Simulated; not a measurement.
# 1T-NiI2 bilayer (AA) in a perpendicular field, part 2 of 4

Aim: how the 1T-NiI2 bilayer (AA) screens a field along its normal, and what the field does to its bands. A positive field points along +c.

Plane-wave DFT, PBE+U-D3(BJ), built-in PAW.

So far. Step 2 (Relaxation): The lattice constant a goes from 3.970 to 3.916 Å.

### 3. Single point, field 0

A sawtooth potential applies the field, turning back in the middle of the vacuum. With the dipole correction the typed value is the field outside the slab. The induced dipole is small, so the SCF threshold is tight.

The cell differs from the one that the last finished run ended in (c 47.207 → 27.465 Å).

Input file input.yaml:

```yaml
crystal:
  lattice:
    - [3.9161348231, 0.0, 0.0]
    - [-1.9580674115, 3.3914722414, 0.0]
    - [0.0, 0.0, 27.4648966356]
  atoms:
    - { symbol: I, position: [0.6666666667, 0.3333333333, 0.3276910203], spin: 0.2 }
    - { symbol: Ni, position: [0.0, 0.0, 0.3834183184], spin: 1.32 }
    - { symbol: I, position: [0.3333333333, 0.6666666667, 0.4390347739], spin: 0.19 }
    - { symbol: I, position: [0.6666666667, 0.3333333333, 0.5609652324], spin: -0.19 }
    - { symbol: Ni, position: [0.0, 0.0, 0.6165816713], spin: -1.32 }
    - { symbol: I, position: [0.3333333333, 0.6666666667, 0.6723089797], spin: -0.2 }
magnetization:
  spin_polarized: true
kpoints:
  mp_grid: { grid: [12, 12, 1] }
  band_path:
    path: [[0, 0, 0], [0.5, 0, 0], [0.33333333, 0.33333333, 0], [0, 0, 0]]
    npoints: 16
hamiltonian:
  xc: pbe
  dispersion: d3bj
  hubbard: { sites: [{ species: Ni, l: d, u_eff: 2.0 }] }
scf:
  occupations: { method: fermi_dirac, width: 0.02585 }
  convergence: { dr2_threshold: 1.0e-10 }
efield:
  axis: 3
  dipole_correction: true
  ramp_position: 0.97
  ramp_width: 0.06
  amplitude: 0
output:
  dos: { projected: true, e_range: [-6, 5] }
  bader: true
  write_potential: true
  write_density: true
  volumetric_format: npy
  elf: true
```

On the command line:

```
$ dft run input.yaml --threads 4 --pin off --max-ram 12288MiB --backend cpu --events-out ev --progress --plain --runs-dir out
```

Numbers of over 12 decimals in the logs are rounded to 6 here.

What it wrote:

```text
[...]
Crystal: 6 atoms, lattice volume = 364.774 Å³
Basis set: ecut = 420 eV, 7231 PW (Γ)
Bands: 65, of which v1, the nominal top of the filled ones, is band 52 counted from 1 (51 counted from 0)
Symmetry: 6 space group operations
k-points: 19 of 144 (time reversal used)
[...]
Starting moments: Σ|m| = 3.42 μB on 6 of 6 sites
[...]
SCF iter   1: F=—  HF=-41735.042501 eV  |F-HF|=—  |Δ(HF+E_count)|=         —  Δρ=6.18e-2 (↑6.18e-2 ↓6.17e-2)  dr2=3.83e1  dr2_m=3.73e0  M=-0.000 μB ∫|m|=1.597 μB  β_m=0.30  ethr=3.10e-3  p=0.000 e·Å  D=1.20e-11 V/Å  ΔV_dip=-0.00 eV  dr2_dipole=2.72e-7  V_vac-E_F(+/−)=6.37/6.37 eV  ⟨swp⟩=11.2  Hψ=12537  notcnv=0  defer=41
efield: sawtooth ramp at fractional position 0.9700 (set: `efield.ramp_position`, or a place that a band, a saddle search or an elastic batch's reference lends), width 0.0600; the density the first Hamiltonian is built on has a dipole p = 0.000 e·Å; the dipole correction subtracts the counter field D = 1.20e-11 V/Å, which shifts the + side's vacuum level by -0.00 eV against the − side's; the planar-averaged density in the ramp window peaks in size at 3.5e-6 e/Å³
[...]
SCF iter   2: F=—  HF=-41732.626935 eV  |F-HF|=—  |Δ(HF+E_count)|=    2.42e0  Δρ=3.40e-2 (↑3.40e-2 ↓3.39e-2)  dr2=5.59e0  dr2_m=1.21e0  M=-0.000 μB ∫|m|=3.836 μB  β_m=1.00  ethr=3.10e-3  p=-0.000 e·Å  D=-6.56e-9 V/Å  ΔV_dip=0.00 eV  dr2_dipole=5.44e-8  V_vac-E_F(+/−)=5.16/5.16 eV  ⟨swp⟩=3.9  Hψ=5854  notcnv=0  defer=216  κ⁻¹=1.0e0(r=1)
[...]
SCF iter   7: F=—  HF=-41732.442443 eV  |F-HF|=—  |Δ(HF+E_count)|=   7.13e-2  Δρ=1.53e-3 (↑1.52e-3 ↓1.53e-3)  dr2=1.01e-2  dr2_m=2.51e-3  M=0.000 μB ∫|m|=4.020 μB  β_m=0.30  ethr=1.06e-4  p=0.000 e·Å  D=3.46e-5 V/Å  ΔV_dip=-0.00 eV  dr2_dipole=5.13e-7  V_vac-E_F(+/−)=5.12/5.12 eV  ⟨swp⟩=3.0  Hψ=3589  notcnv=0  defer=202  κ⁻¹=1.0e0(r=1)
density mixer auto → broyden: gapped, with many states about μ (density of states about μ 0.55 of a free-electron gas's, 84 screened modes)
SCF iter   8: F=—  HF=-41732.478369 eV  |F-HF|=—  |Δ(HF+E_count)|=   3.59e-2  Δρ=2.56e-3 (↑2.56e-3 ↓2.50e-3)  dr2=3.50e-2  dr2_m=1.34e-2  M=-0.000 μB ∫|m|=4.038 μB  β_m=0.30  ethr=9.74e-6  p=-0.000 e·Å  D=-2.83e-5 V/Å  ΔV_dip=0.00 eV  dr2_dipole=2.44e-7  V_vac-E_F(+/−)=5.05/5.05 eV  ⟨swp⟩=2.5  Hψ=4856  notcnv=0  defer=202  κ⁻¹=1.8e-2(r=2)
[...]
SCF iter  21: F=-41732.527776 eV  HF=-41732.527776 eV  |F-HF|=8.73e-11  |Δ(HF+E_count)|=  2.18e-11  Δρ=6.35e-8 (↑5.77e-8 ↓6.35e-8)  dr2=4.69e-11  dr2_m=2.19e-13  M=-0.000 μB ∫|m|=4.058 μB  ethr=1.00e-12  p=-0.000 e·Å  D=-2.41e-8 V/Å  ΔV_dip=0.00 eV  dr2_dipole=2.12e-15  V_vac-E_F(+/−)=5.06/5.06 eV  ⟨swp⟩=2.0  Hψ=4598  notcnv=0
SCF 1 converged in 21 iterations: F = -41732.527776 eV  dr2 = 4.69e-11
[...]
this state was not tested for a lower state beside it, because the mixer in use, unlike msr1, does not test its closes by its own steps (another_mixer; see scf.mixing.algorithm and scf.lower_state_search)
NSCF: frozen V_eff on 49 k-points
efield: sawtooth ramp at fractional position 0.9700 (kept from the solve that this one continues, or follows in the run), width 0.0600; the density the first Hamiltonian is built on has a dipole p = -0.000 e·Å; the dipole correction subtracts the counter field D = -2.41e-8 V/Å, which shifts the + side's vacuum level by +0.00 eV against the − side's; the planar-averaged density in the ramp window peaks in size at 1.1e-6 e/Å³
SCF converged after 21 iterations
Magnetization: -0.0000 μB (52.0000 up, 52.0000 down)
Absolute magnetization: 4.0594 μB (∫|ρ↑−ρ↓|, with the PAW one-centre terms)
[...]
Per-site moments (μB) at R_I (Å): [(0.201095, 1.126254), (1.317614, 1.125550), (0.194525, 1.125550), (-0.194525, 1.125550), (-1.317614, 1.125550), (-0.201095, 1.126254)]
Free energy (F): -41732.527776 eV
[...]
Internal energy: -41732.527776 eV  (E = F + TS)
E sigma→0 (E₀):  -41732.527776 eV
Entropy (-TS):   -0.000000 eV (-0.000 meV/atom)
Fermi energy:    1.377005 eV
Dipole field:    D = 0.000000 V/Å  (p = 0.000000 e·Å, saw-weighted, corrected)
Work function:   Φ+ = 5.0605 eV   Φ− = 5.0605 eV
Levels:          The Fermi level and band energies are counted from a zero that moves with the ramp; work functions are not
[...]
--- Band table (eV; the first three rows and the last of 38) ---
  k-point 0 ↑: bands = [... 48 lower, 0.6071, 0.6071, 1.0259, 1.0259, 2.3989, 2.3989, 4.9878, 5.4904, ... 9 higher]
  k-point 1 ↑: bands = [... 48 lower, 0.4243, 0.5319, 0.7359, 1.0006, 2.1741, 2.3731, 5.2837, 5.6583, ... 9 higher]
  k-point 2 ↑: bands = [... 48 lower, -0.0077, 0.3236, 0.4259, 0.9366, 1.8657, 2.3210, 5.5944, 5.8534, ... 9 higher]
  k-point 18 ↓: bands = [... 48 lower, -0.7456, -0.7267, 0.0899, 0.1718, 1.8922, 1.9247, 4.6828, 5.4664, ... 9 higher]
Occupation matrices written to <dir>
--- Bader charges: 6 sites ---
  site symbol  charge [e]  shift [e]    m [muB]
     0      I     -0.2837     0.0021     0.3321
     1     Ni      0.5595     0.0043     1.3069
     2      I     -0.2758     0.0021     0.3089
     3      I     -0.2758     0.0021    -0.3089
     4     Ni      0.5595     0.0043    -1.3069
     5      I     -0.2837     0.0021    -0.3321
  estimated error of the sums over rays = 2.8e-4 e
```

Elapsed: 60 s, on 4 threads of Intel Xeon Platinum 8375C at 2.90GHz (Ice Lake), shared host; peak memory 2.1 GiB.

Numbers from this step:

```
dipole along the normal           : 4.39e-8 e·Å
gap along the path                : 0.7216 eV
ionisation energy, upper face     : 5.412 eV
electron affinity, upper face     : 4.690 eV
gap, the smaller of path and mesh : 0.7216 eV
```

Running mean over a fixed 2.7 Å (it still follows the layers) of the planar mean; the ramp of the sawtooth is left out. Electron's electrostatic potential energy less the Fermi level against z:

```csv
z (Å),electron's electrostatic potential energy less the Fermi level (eV)
3.5,5.06
4.0,5.06
4.5,5.06
5.0,5.06
5.5,5.05
6.0,5.00
6.5,4.79
7.0,4.00
7.5,2.68
8.0,1.33
8.5,-0.207
9.0,-1.98
9.5,-3.66
10.0,-4.20
10.5,-4.40
11.0,-4.25
11.5,-3.82
12.0,-2.26
12.5,-0.508
13.0,0.790
13.5,1.20
14.0,1.21
14.5,0.713
15.0,-0.613
15.5,-2.39
16.0,-3.88
16.5,-4.26
17.0,-4.40
17.5,-4.19
18.0,-3.58
18.5,-1.84
19.0,-0.0955
19.5,1.43
20.0,2.77
20.5,4.08
21.0,4.82
21.5,5.00
22.0,5.05
22.5,5.06
23.0,5.06
23.5,5.06
24.0,5.06
```

The density of states has structure finer than the step of the table below, so its rows give means over 0.25 eV, whole bins alone (the curve runs from -6 to 2.35 eV). Peaks (eV: height): total -4.810: 32.8, -4.700: 19.8, -4.590: 21.4, -2.420: 26.2, -2.220: 18.9, -1.070: 18.6, 0.750: 23.0; up = down -4.810: 16.4, -4.700: 9.90, -4.590: 10.7, -2.420: 13.1, -2.220: 9.45, -1.070: 9.28, 0.750: 11.5.

Density of states against energy, zero at the Fermi level of the run, which the smearing sets inside the gap; means over each step; values in states/eV a cell:

```csv
energy (eV),total,up = down
-5.75,0.342,0.171
-5.50,2.18,1.09
-5.25,4.45,2.23
-5.00,5.29,2.65
-4.75,14.7,7.37
-4.50,9.13,4.56
-4.25,6.48,3.24
-4.00,5.36,2.68
-3.75,4.51,2.25
-3.50,8.70,4.35
-3.25,12.6,6.30
-3.00,9.56,4.78
-2.75,10.9,5.44
-2.50,13.4,6.70
-2.25,12.3,6.17
-2.00,11.0,5.51
-1.75,5.86,2.93
-1.50,3.90,1.95
-1.25,5.52,2.76
-1.00,7.92,3.96
-0.75,4.49,2.24
-0.50,1.78,0.888
-0.25,0.0588,0.0294
0.00,0,0
0.25,0.0417,0.0208
0.50,6.85,3.43
0.75,8.72,4.36
1.00,1.30,0.650
1.25,0,0
```

Projected DOS per atom over height of the atomic layer and energy from the Fermi level. Layers: I Ni I I Ni I from below.

Values in states/eV, 22 rows by 6 columns, each cell a mean:
```
0.00 0.00 0.00 0.00 0.00 0.00
0.00 0.00 0.00 0.00 0.00 0.00
0.00 0.00 0.00 0.00 0.00 0.00
0.15 0.34 0.14 0.14 0.34 0.15
0.71 2.50 0.72 0.73 2.50 0.71
0.09 0.41 0.10 0.10 0.41 0.09
0.00 0.00 0.00 0.00 0.00 0.00
0.42 0.13 0.38 0.38 0.13 0.42
1.23 0.45 1.33 1.33 0.45 1.23
1.14 0.49 1.28 1.28 0.49 1.14
0.97 0.60 0.78 0.78 0.60 0.97
1.52 2.64 1.19 1.19 2.64 1.52
1.58 3.42 1.48 1.48 3.42 1.58
1.31 2.89 1.38 1.38 2.89 1.31
0.82 3.85 0.83 0.83 3.85 0.82
0.64 2.40 0.66 0.66 2.40 0.64
0.65 1.13 0.62 0.62 1.13 0.65
1.17 1.28 1.11 1.11 1.28 1.17
1.27 3.09 1.24 1.24 3.09 1.27
0.81 1.14 1.11 1.11 1.14 0.81
0.45 0.44 0.55 0.55 0.44 0.45
0.04 0.03 0.04 0.04 0.03 0.04
```
Columns: height of the atomic layer (Å) from 9 to 18.5 (not evenly spaced); rows upwards: energy from the Fermi level (eV) from -5.96 to 2.32.

Projected DOS per atom, spin up over height of the atomic layer and energy from the Fermi level. Layers: I Ni I I Ni I from below.

Values in states/eV, 22 rows by 6 columns, each cell a mean:
```
0.00 0.00 0.00 0.00 0.00 0.00
0.00 0.00 0.00 0.00 0.00 0.00
0.00 0.00 0.00 0.00 0.00 0.00
0.00 0.00 0.00 0.14 0.34 0.15
0.01 0.01 0.02 0.70 2.50 0.70
0.00 0.00 0.01 0.09 0.41 0.09
0.00 0.00 0.00 0.00 0.00 0.00
0.41 0.12 0.37 0.01 0.00 0.01
1.02 0.37 1.08 0.25 0.08 0.22
0.82 0.31 0.90 0.38 0.19 0.32
0.41 0.09 0.27 0.51 0.51 0.56
0.58 0.21 0.47 0.72 2.43 0.95
0.70 0.53 0.66 0.82 2.90 0.87
0.52 0.93 0.56 0.83 1.96 0.78
0.35 3.12 0.35 0.48 0.73 0.47
0.23 1.91 0.23 0.43 0.49 0.41
0.32 0.92 0.32 0.30 0.20 0.33
0.48 1.08 0.40 0.71 0.20 0.69
0.84 2.83 0.79 0.44 0.25 0.43
0.47 0.86 0.65 0.46 0.28 0.34
0.30 0.32 0.36 0.18 0.13 0.15
0.04 0.03 0.04 0.00 0.00 0.00
```
Columns: height of the atomic layer (Å) from 9 to 18.5 (not evenly spaced); rows upwards: energy from the Fermi level (eV) from -5.96 to 2.32.

Projected DOS per atom, spin down over height of the atomic layer and energy from the Fermi level. Layers: I Ni I I Ni I from below.

Ten even steps from '0' (0.00 states/eV) to '9' (3.12 states/eV), each cell a mean:
```
000000
000000
000000
010000
282000
010000
000000
000101
000313
101202
111001
372101
292212
262121
121191
111060
100121
202131
101292
101221
000110
000000
```
Columns: height of the atomic layer (Å) from 9 to 18.5 (not evenly spaced); rows upwards: energy from the Fermi level (eV) from -5.96 to 2.32.

Deep bands are left out, so band numbers here count from the lowest band kept and differ from the log's. The electronic bands at the labelled points (eV, zero at the Fermi level of the run, which the smearing sets inside the gap; # counts the bands kept):

```csv
point,up #19,up #20,up #21,up #22,down #19,down #20,down #21,down #22
Γ,-0.35,-0.35,1.02,1.02,-0.35,-0.35,1.02,1.02
halfway,-1.08,-0.52,0.45,0.90,-1.08,-0.52,0.45,0.90
M,-0.99,-0.65,0.73,0.85,-0.99,-0.65,0.73,0.85
halfway,-1.17,-1.02,0.52,0.71,-1.17,-1.02,0.52,0.71
K,-1.29,-1.21,0.52,0.55,-1.29,-1.21,0.52,0.55
halfway,-1.11,-0.88,0.50,0.68,-1.11,-0.88,0.50,0.68
Γ,-0.35,-0.35,1.02,1.02,-0.35,-0.35,1.02,1.02
```

Spin density in the ca plane at fractional y = 0.000, with atoms of Ni within 0.2 Å of it.

Ten even steps from '0' (-3.6 e/Å³) to '9' (4.0 e/Å³), each cell a mean:
```
44444444444444444444444576444444444444444224
44444444444444444444444444444444444444444444
44444444444444444444444444444444444444444444
44444444444444444444444444444444444444444444
44444444444444444444444444444444444444444444
44444444444444444444444444444444444444444444
44444444444444444444444444444444444444444444
44444444444444444444444444444444444444444444
44444444444444444444444555444444444444444334
44444444444444444444444597444444444444444104
```
Columns run along c (16.0 Å, from fractional 0.06 to 0.65 of the cell), rows up along a (3.9 Å). Atoms in or near the plane, at fractional coordinates: Ni at (0.38, 0.00), Ni at (0.62, 0.00).

ELF of down spins in the ca plane at fractional y = 0.000, with atoms of Ni within 0.2 Å of it. It is the smooth field of the valence electrons, not physical close to the nuclei.

Ten even steps from '0' (0.00) to '9' (0.75), each cell a mean:
```
00000000000000000001123475321100000001123564
00000000000000000123331232123321000123222332
00000000000000012467774222467763001577742112
00000000000000135799887423688886103899984213
00000000000000147998887413688897204999996214
00000000000000136899887413688897204899985214
00000000000000024678886322588875102689863112
00000000000000001235553122245542001345421221
00000000000000000001222353222110000011213443
00000000000000000000124687421100000000124784
```
Columns run along c (16.0 Å, from fractional 0.06 to 0.65 of the cell), rows up along a (3.9 Å). Atoms in or near the plane, at fractional coordinates: Ni at (0.38, 0.00), Ni at (0.62, 0.00).

ELF in the ca plane at fractional y = 0.000, with atoms of Ni within 0.2 Å of it. It is the smooth field of the valence electrons, not physical close to the nuclei.

Ten even steps from '0' (0.00) to '9' (0.75), each cell a mean:
```
00000000000000000000112475321100000001123664
00000000000000000123321232123321000123322332
00000000000000012467764211357764101467752112
00000000000000135899987312689997203799985224
00000000000000147999887412688998203899886214
00000000000000136899987412688997203899885214
00000000000000024688885212478885102688874213
00000000000000001245542122235542001245532221
00000000000000000001222354222110000011212443
00000000000000000000123586421000000001124785
```
Columns run along c (16.0 Å, from fractional 0.06 to 0.65 of the cell), rows up along a (3.9 Å). Atoms in or near the plane, at fractional coordinates: Ni at (0.38, 0.00), Ni at (0.62, 0.00).

The gap is 0.72 eV, with the valence edge 5.41 eV and the conduction edge 4.69 eV under the upper vacuum level. Spin-orbit coupling, left out in this run, matters for the bands of elements this heavy.

### 4. Atoms held, field 0.1 V/Å

input.yaml, as its differences from that of step 3:

```diff
@@ -29,8 +29,6 @@
   dipole_correction: true
-  ramp_position: 0.97
-  ramp_width: 0.06
-  amplitude: 0
+  ramp_position: 0.9669
+  ramp_width: 0.0663
+  amplitude: 0.1
 output:
-  dos: { projected: true, e_range: [-6, 5] }
-  bader: true
   write_potential: true
@@ -38,2 +36 @@
   volumetric_format: npy
-  elf: true
```

What it wrote:

```text
[...]
Crystal: 6 atoms, lattice volume = 364.774 Å³
Basis set: ecut = 420 eV, 7231 PW (Γ)
Bands: 65, of which v1, the nominal top of the filled ones, is band 52 counted from 1 (51 counted from 0)
Symmetry: 6 space group operations
k-points: 19 of 144 (time reversal used)
[...]
Starting moments: Σ|m| = 3.42 μB on 6 of 6 sites
[...]
k-point 1 ↑: bands = [... 48 lower, 0.4459, 0.5685, 0.6981, 0.9615, 2.2123, 2.4114, 5.2121, 5.7004, ... 9 higher]
  k-point 2 ↑: bands = [... 48 lower, -0.0322, 0.3604, 0.4266, 0.8974, 1.9032, 2.3593, 5.5374, 5.8212, ... 9 higher]
  k-point 18 ↓: bands = [... 48 lower, -0.7795, -0.7670, 0.1235, 0.2110, 1.8534, 1.8868, 4.6929, 5.4552, ... 9 higher]
Occupation matrices written to <dir>
[key lines of the parts left out:]
SCF converged after 27 iterations
Magnetization: 0.0000 μB (52.0000 up, 52.0000 down)
Free energy (F): -41732.531816 eV
Fermi energy:    1.377394 eV
Dipole field:    D = 0.040083 V/Å  (p = 0.080803 e·Å, saw-weighted, corrected)
```

Wall time 59 s (4 threads); peak memory 2 GiB.

The dipole is 0.0808 e·Å, and the gap 0.645 eV.

### 5. Single point, field -0.1 V/Å

input.yaml, as its differences from that of step 4:

```diff
@@ -31,3 +31,3 @@
   ramp_width: 0.0663
-  amplitude: 0.1
+  amplitude: -0.1
 output:
```

What it wrote:

```text
[...]
Crystal: 6 atoms, lattice volume = 364.774 Å³
Basis set: ecut = 420 eV, 7231 PW (Γ)
Bands: 65, of which v1, the nominal top of the filled ones, is band 52 counted from 1 (51 counted from 0)
Symmetry: 6 space group operations
k-points: 19 of 144 (time reversal used)
[...]
Starting moments: Σ|m| = 3.42 μB on 6 of 6 sites
[...]
k-point 1 ↑: bands = [... 48 lower, 0.4061, 0.4956, 0.7737, 1.0395, 2.1352, 2.3342, 5.2796, 5.6094, ... 9 higher]
  k-point 2 ↑: bands = [... 48 lower, 0.0216, 0.2867, 0.4281, 0.9755, 1.8274, 2.2821, 5.6233, 5.7715, ... 9 higher]
  k-point 18 ↓: bands = [... 48 lower, -0.7118, -0.6864, 0.0559, 0.1326, 1.9303, 1.9620, 4.6679, 5.4802, ... 9 higher]
Occupation matrices written to <dir>
[key lines of the parts left out:]
SCF converged after 26 iterations
Magnetization: -0.0000 μB (52.0000 up, 52.0000 down)
Free energy (F): -41732.531816 eV
Fermi energy:    1.377559 eV
Dipole field:    D = -0.040083 V/Å  (p = -0.080803 e·Å, saw-weighted, corrected)
```

Run time: 60 s. Hardware: 4 threads; peak memory 2 GiB; 3.9 min of CPU time.

The dipole is -0.0808 e·Å, and the gap 0.645 eV.

### 6. Atoms held, field 0.5 V/Å

input.yaml, as its differences from that of step 5:

```diff
@@ -29,5 +29,5 @@
   dipole_correction: true
-  ramp_position: 0.9669
-  ramp_width: 0.0663
-  amplitude: -0.1
+  ramp_position: 0.9074
+  ramp_width: 0.1852
+  amplitude: 0.5
 output:
```

What it wrote:

```text
[...]
Crystal: 6 atoms, lattice volume = 364.774 Å³
Basis set: ecut = 420 eV, 7231 PW (Γ)
Bands: 65, of which v1, the nominal top of the filled ones, is band 52 counted from 1 (51 counted from 0)
Symmetry: 6 space group operations
k-points: 19 of 144 (time reversal used)
[...]
Starting moments: Σ|m| = 3.42 μB on 6 of 6 sites
[...]
k-point 1 ↑: bands = [... 48 lower, 0.5371, 0.5681, 0.6926, 0.8189, 2.3515, 2.5511, 4.3514, 5.2564, ... 9 higher]
  k-point 2 ↑: bands = [... 48 lower, 0.0438, 0.4526, 0.4923, 0.7466, 2.0403, 2.4986, 4.6380, 5.4496, ... 9 higher]
  k-point 18 ↓: bands = [... 48 lower, -0.9201, -0.9052, 0.2473, 0.3589, 1.6990, 1.7365, 4.6814, 5.4400, ... 9 higher]
Occupation matrices written to <dir>
[key lines of the parts left out:]
SCF converged after 27 iterations
Magnetization: 0.0000 μB (52.0000 up, 52.0000 down)
Free energy (F): -41732.628947 eV
Fermi energy:    1.374940 eV
Dipole field:    D = 0.201115 V/Å  (p = 0.405420 e·Å, saw-weighted, corrected)
```

The job ended after 60 s (4 threads; peak memory 2 GiB).

The dipole is 0.405 e·Å, and the gap 0.351 eV.

### 7. Atoms held, field -0.3 V/Å

input.yaml, as its differences from that of step 6:

```diff
@@ -29,6 +29,8 @@
   dipole_correction: true
-  ramp_position: 0.9074
-  ramp_width: 0.1852
-  amplitude: 0.5
+  ramp_position: 0.9643
+  ramp_width: 0.0715
+  amplitude: -0.3
 output:
+  dos: { projected: true, e_range: [-6, 5] }
+  bader: true
   write_potential: true
@@ -36 +38,2 @@
   volumetric_format: npy
+  elf: true
```

What it wrote:

```text
[...]
Crystal: 6 atoms, lattice volume = 364.774 Å³
Basis set: ecut = 420 eV, 7231 PW (Γ)
Bands: 65, of which v1, the nominal top of the filled ones, is band 52 counted from 1 (51 counted from 0)
Symmetry: 6 space group operations
k-points: 19 of 144 (time reversal used)
[...]
Starting moments: Σ|m| = 3.42 μB on 6 of 6 sites
[...]
Occupation matrices written to <dir>
--- Bader charges: 6 sites ---
  site symbol  charge [e]  shift [e]    m [muB]
     0      I     -0.2651     0.0021     0.3385
     1     Ni      0.5599     0.0043     1.3070
     2      I     -0.2828     0.0021     0.3007
     3      I     -0.2683     0.0021    -0.3160
     4     Ni      0.5583     0.0043    -1.3053
     5      I     -0.3021     0.0021    -0.3249
  estimated error of the sums over rays = 2.9e-4 e
[key lines of the parts left out:]
SCF converged after 26 iterations
Magnetization: -0.0000 μB (52.0000 up, 52.0000 down)
Free energy (F): -41732.564156 eV
Fermi energy:    1.377518 eV
Dipole field:    D = -0.120388 V/Å  (p = -0.242687 e·Å, saw-weighted, corrected)
```

The job ended after 65 s (4 threads; peak memory 2 GiB; 4.3 min of CPU time).

The dipole is -0.243 e·Å, and the gap 0.494 eV.

(Continued in part 3 of 4.)

[Logs are printed without paths, hosts, clocks, repeated set-up lines and the standing remarks that a program may print on its own settings, such as how far it seeks lower states.]

[Hosts, paths, dates, database ids (printed as entryN), source tags and the programs' standing remarks are cut or masked in the printed files.]

[Maps of the electrostatic potential energy from the program leave out the sawtooth potential of an applied field or a dipole correction, so their vacuum need not be flat; planar profiles and work functions include it.]

[The density of states shown here was stored with 400 of the rows of the run's finer table, so its peaks can read low, often by over a quarter, or be missed, and its means over a window can be off by a tenth or more.]
